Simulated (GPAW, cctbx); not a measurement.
# Bonding in TiCo2Te4 as X-rays see it

Aim: compute the bonding part of the density of TiCo2Te4, find which reflections carry it, and see how it biases an ordinary refinement.

The cell comes from substitution in a known structure type and wasn't matched to any measured phase. All numbers below are calculated.

### 1. Find the equilibrium geometry

The density hangs on the geometry, so cell and atoms are relaxed first, with the symmetry held. The cutoff is set higher than for the density because stress converges slowly with plane waves.

Settings: GPAW 26.7.0, PBE, 570 eV, 4×4×4 k-points, Fermi–Dirac width 0.1 eV, spin-polarised, BFGS to 0.03 eV/Å.

```text
cell
1.0
     5.499000000    0.000000000    0.000000000
     0.000000000    5.499000000    0.000000000
    -2.749500000   -2.749500000    5.171500000
Te Co Ti
4 2 1
Direct
0.886000000 0.886000000 0.247400000
0.638600000 0.114000000 0.752600000
0.114000000 0.638600000 0.752600000
0.361400000 0.361400000 0.247400000
0.250000000 0.750000000 0.500000000
0.750000000 0.250000000 0.500000000
0.500000000 0.500000000 0.000000000
```

```console
$ OMP_NUM_THREADS=1 mpirun -n 4 gpaw python run.py > gpaw.log
```

```text
BFGS:    0      -33.946486        2.762825
BFGS:    1      -34.582727        2.298724
BFGS:    2      -35.828886        0.812276
BFGS:    3      -35.930044        0.411722
...
BFGS:   19      -36.047705        0.104227
BFGS:   20      -36.047832        0.070452
BFGS:   21      -36.046718        0.018306
cell  5.9195 5.9195 6.6063  116.62 116.62 90.00
volume 179.094 A^3, largest force 0.009 eV/A, largest stress 0.11 GPa
```

The cell moved far, while the k-mesh and basis were chosen for the start, so the final shape may be somewhat biased.

After 21 steps the volume has changed by +14.5 % and the energy by -2.100 eV; the largest stress left is 0.11 GPa. It took 14 min on 4 cores of Arm Neoverse V2 (shared host), peak memory 2.1 GiB.

Relaxed structure: I-42m (no. 121), a = 5.9195 Å, b = 5.9195 Å, c = 10.2222 Å, α = 90.00°, β = 90.00°, γ = 90.00°.

```
atom  mult.       x       y       z
 Te1      8  0.2173  0.7827  0.1270
 Co1      4     1/2       0     1/4
 Ti1      2     1/2     1/2       0
```

### 2. The all-electron density

X-rays see the whole electron density, so the PAW density is rebuilt with its core regions. Subtracting spherical free atoms from the same code cancels the cores and leaves the deformation density Δρ, the part due to bonding.

Settings: PBE, 450 eV, 5×5×5 k-points, Fermi–Dirac width 0.1 eV, spin-polarised; primitive cell of 7 atoms.

```console
$ OMP_NUM_THREADS=1 mpirun -n 4 gpaw python run.py > gpaw.log
```

```text
|iter:   1|       0s |  -39.625880 | +0.13 |       |  +4.0047|
|iter:   2|       3s |  -35.912175 | -0.87 | -0.69 |  +3.8659|
|iter:   3|       6s |  -35.446747 | -1.51 | -0.94 |  +3.7298|
...
|iter:  32|      99s |  -35.522165c| -6.04 | -4.29c|  +0.0044|
|iter:  33|     102s |  -35.522160c| -7.13 | -4.67c|  +0.0006|
|iter:  34|     105s |  -35.522162c| -7.43c| -5.20c|  +0.0041|
```

```text
gpts.py:43: UserWarning: Initial realspace grid (30,30,35) inconsistent with symmetries.
gpts.py:43: UserWarning: Initial realspace grid (30,30,35) inconsistent with symmetries.
gpts.py:43: UserWarning: Initial realspace grid (30,30,35) inconsistent with symmetries.
gpts.py:43: UserWarning: Initial realspace grid (30,30,35) inconsistent with symmetries.
gpts.py:70: UserWarning: Using symmetrized grid: (35,35,35).
gpts.py:70: UserWarning: Using symmetrized grid: (35,35,35).
gpts.py:70: UserWarning: Using symmetrized grid: (35,35,35).
gpts.py:70: UserWarning: Using symmetrized grid: (35,35,35).
grid (70, 70, 70)  electrons 284.000  moved by bonding 1.657 e
deformation density beyond 0.5 A of the nuclei: max 0.461, min -0.186 e/A^3
atom        x       y       z   Voronoi charge  moment
Te1    0.3443  0.9097  0.2539      0.087      -0.00
Te2    0.6557  0.6557  0.7461      0.087      -0.00
Te3    0.0903  0.0903  0.7461      0.087      -0.00
Te4    0.9097  0.3443  0.2539      0.087      -0.00
Co5    0.7500  0.2500  0.5000     -0.228       0.00
Co6    0.2500  0.7500  0.5000     -0.228       0.00
Ti7    0.5000  0.5000  0.0000      0.107       0.00
mean inner potential of superposed free atoms 17.457 V
total magnetic moment 0.004 muB
```

Deformation density in a plane through the shortest contact of the Te atom at the origin, in 0.01 e/Å³ (clipped at ±99); x from -1.6 to 4.1 Å, y from 2.4 down to -2.4 Å:

```text
-10   .   .  -1  -3  -1  -1  -1  -1  -1  -1  -1  -1  -1  -1  -1
  4   .   .  -5  -3  -1  -1  -1  -1  -1  -1  -1  -1  -1  -1  -1
  7  15  -2   4   2   0  -1  -1  -1  -1  -1  -1  -1  -1  -1  -1
  0   4   8   8   4   0  -1  -1  -1  -2  -2  -1   0   0  -1  -1
  0   2   5   4  -2  -6  -4   1   1  -2  -4   3   4   0  -1  -1
 -1  -1  -1  -4   .  -2  -5   4   5  -1 -13   .  14  -1  -2  -1
 -1  -2  -2  -2   .   .  -4   7   9  -1   .   . -17  -5  -3  -1
 -1  -2  -1  -2   .  -2  -2   4   6   6  39   .  -4   0   0  -1
 -1  -1  -1  -1  -1  -2  -2   1   1   1   5   5   7   5   2   0
 -1  -1  -1  -1  -1  -2  -2  -1   0   0   0   3   6   4  -1  -3
 -1  -1  -1  -1  -1  -1  -1  -1  -1  -1   0   1   0  -4  -7  -7
 -1  -1  -1  -1  -1  -1  -1  -1  -1  -1  -1  -1  -3  -6  -4  -7
 -1  -1  -1  -1  -1  -1  -1  -1  -1  -1   0   1   2  -3  -5  -5
```

Atoms in or within 0.15 Å of the plane: Te (0.0, 0.0), Co (2.5, 0.0), Co (-1.1, 2.2) Å. Dots mark points within about 0.45 Å of a nucleus; large values next to them are atomic features.

Co gains most (-0.23 e) and Ti loses most (+0.11 e), which isn't the order of electronegativity: valence and coordination count too, and Voronoi cells cut space at the midplane whatever the atoms' sizes. Such charges fall far short of formal ones, since overlapping free atoms already put density on their neighbours. Along the shortest contact from the Te atom at the map's origin, Te–Co at 2.46 Å, Δρ is +0.09 e/Å³ at the midpoint: a bond charge, the mark of covalency. At the midpoints of other shortest contacts it is +0.12 (Te–Ti, 2.70 Å) e/Å³. Point values carry grid noise of about 0.01 e/Å³. The moments given at the start die out. The run needed 34 iterations, 1.9 min.

### 3. From the density to structure factors

The Fourier components of Δρ, added to those of the free atoms, give the static X-ray structure factors; the Mott–Bethe relation turns them into the Fourier components V of the potential that fast electrons feel.

```text
static structure factors of the conventional cell: F in electrons, V (Mott-Bethe) in volts
   h  k  l      d  |F| table  |F| free   |F| DFT   change   |V| free  |V| DFT  change %
   1  0  1  5.1226    16.087    16.032    15.832   -0.200     0.256    0.189    -26.2
   0  0  2  5.1111    69.840    69.887    70.601    0.714     1.457    1.218    -16.4
   1  1  0  4.1857    43.109    43.147    44.029    0.881     0.793    0.595    -24.9
   1  1  2  3.2384   363.852   364.022   364.800    0.778     8.395    8.282     -1.3
   2  0  0  2.9597   196.901   197.360   196.770   -0.590     3.588    3.654      1.8
   1  0  3  2.9531    86.118    86.074    86.275    0.201     2.245    2.222     -1.0
   2  1  1  2.5627   120.914   120.917   120.588   -0.329     2.657    2.685      1.1
   2  0  2  2.5613    45.100    44.896    45.623    0.727     0.815    0.754     -7.5
   0  0  4  2.5556   217.379   218.026   217.435   -0.591     3.800    3.849      1.3
   1  1  4  2.1812    65.010    64.695    64.915    0.220     1.153    1.140     -1.1
   2  2  0  2.0929   373.175   372.780   372.426   -0.354     7.221    7.241      0.3
   2  1  3  2.0905    84.743    84.807    84.393   -0.414     1.508    1.533      1.7
   3  0  1  1.9374   152.255   152.236   151.821   -0.415     2.868    2.888      0.7
   2  2  2  1.9368    72.829    72.558    72.511   -0.047     1.239    1.241      0.2
```

The largest X-ray change is +0.88 e on 110, 2.0 % of |F|. For electrons V goes as (Z − F)/g², so a change of F counts against Z − F, which is small at low angle and wherever the atoms' terms cancel: |V| of 101 moves by -26.2 % (0.26 to 0.19 V) against -1.2 % in |F|. The last three rows still change by up to 0.41 e; the table stops while the angles are still low. The tabulated Hartree–Fock atoms differ from the free DFT atoms by up to 0.65 e, so the choice of reference atom matters too.

### 4. Convergence

Cutoff and k-mesh: one is changed at a time, to find what the result needs.

| run | ΔF 110 (e) | ΔF 112 (e) | ΔF 202 (e) | q(Co) (e) | moved (e) | time |
| --- | --- | --- | --- | --- | --- | --- |
| 450 eV 5×5×5 | +0.881 | +0.778 | +0.727 | -0.228 | 1.657 | 1.9 min |
| 250 eV 5×5×5 | +0.897 | +0.774 | +0.748 | -0.227 | 1.671 | 46 s |
| 350 eV 5×5×5 | +0.875 | +0.767 | +0.714 | -0.228 | 1.650 | 73 s |
| 750 eV 5×5×5 | +0.885 | +0.783 | +0.733 | -0.229 | 1.659 | 4.5 min |
| 450 eV 2×2×2 | +0.855 | +0.819 | +0.721 | -0.218 | 1.662 | 26 s |
| 450 eV 3×3×3 | +0.880 | +0.777 | +0.728 | -0.227 | 1.652 | 53 s |

Within 0.02 e of the base on all three: 450 eV 3×3×3, 350 eV 5×5×5 and 750 eV 5×5×5; the cheapest takes 0.46 of the base's time. The largest error, 0.041 e, comes with 450 eV 2×2×2. Times are from shared hosts.

### 5. Refining ordinary atoms against data with bonding

Routine crystallography fits spherical atoms. To see the bias, intensities are simulated from tabulated atoms plus the DFT change ΔF, so that bonding alone can misfit (8274 reflections of the full sphere, merged to the counts below, to 0.45 Å, 1.5 % proportional noise plus counting noise, assumed isotropic U as listed, Δρ smeared by the mean U) and refined with cctbx over different ranges.

```csv
range,data,R1,GooF,U Te1 (true 0.0064),U Co1 (true 0.0082),U Ti1 (true 0.0088),largest shift (Å),"Δρ max, min (e/Å³)"
all data,1123,0.0049,0.95,0.0064,0.0082,0.0089,0.0000,"0.28, -0.42"
"low resolution, d > 0.84",182,0.0036,0.97,0.0064,0.0083,0.0090,0.0002,"0.11, -0.22"
"high order, d < 0.75",867,0.0056,0.95,0.0064,0.0082,0.0088,0.0000,"0.26, -0.22"
"occupancies free, d > 0.7",313,0.0037,0.94,0.0064,0.0084,0.0090,0.0001,"0.17, -0.28"
```

With all data GooF is 0.95, so at this noise the bonding hardly shows; the top residual peak, near noise level, lies 1.28 Å from Te and 1.86 Å from Ti. No U is off by more than 3 s.u. at low resolution. With Te1 held at 1 and the scale free, the other occupancies refine to Co1 1.005(0.002) and Ti1 1.001(0.003), within three s.u. of full.

### 6. Answer

Bonding moves 1.66 e in the primitive cell of TiCo2Te4 and changes the structure factors of the conventional cell in the table above by at most 0.88 e (110, 2.0 %). The shortest bond, Te–Co, has Δρ = +0.09 e/Å³ at its midpoint, a covalent bond charge. Within 0.02 e of the base on all three: 450 eV 3×3×3, 350 eV 5×5×5 and 750 eV 5×5×5; the cheapest takes 0.46 of the base's time. The largest error, 0.041 e, comes with 450 eV 2×2×2. With all data GooF is 0.95, so at this noise the bonding hardly shows. Limits: static density, frozen cores, no spin–orbit coupling.

[Outputs are excerpts: Python notices, other lines and further rows are left out; steps that failed or that the build refused (PBEsol, TPSS) are not shown.]

[Logs are printed without paths, hosts, clocks, repeated set-up lines and the standing remarks that a program may print on its own settings, such as how far it seeks lower states.]
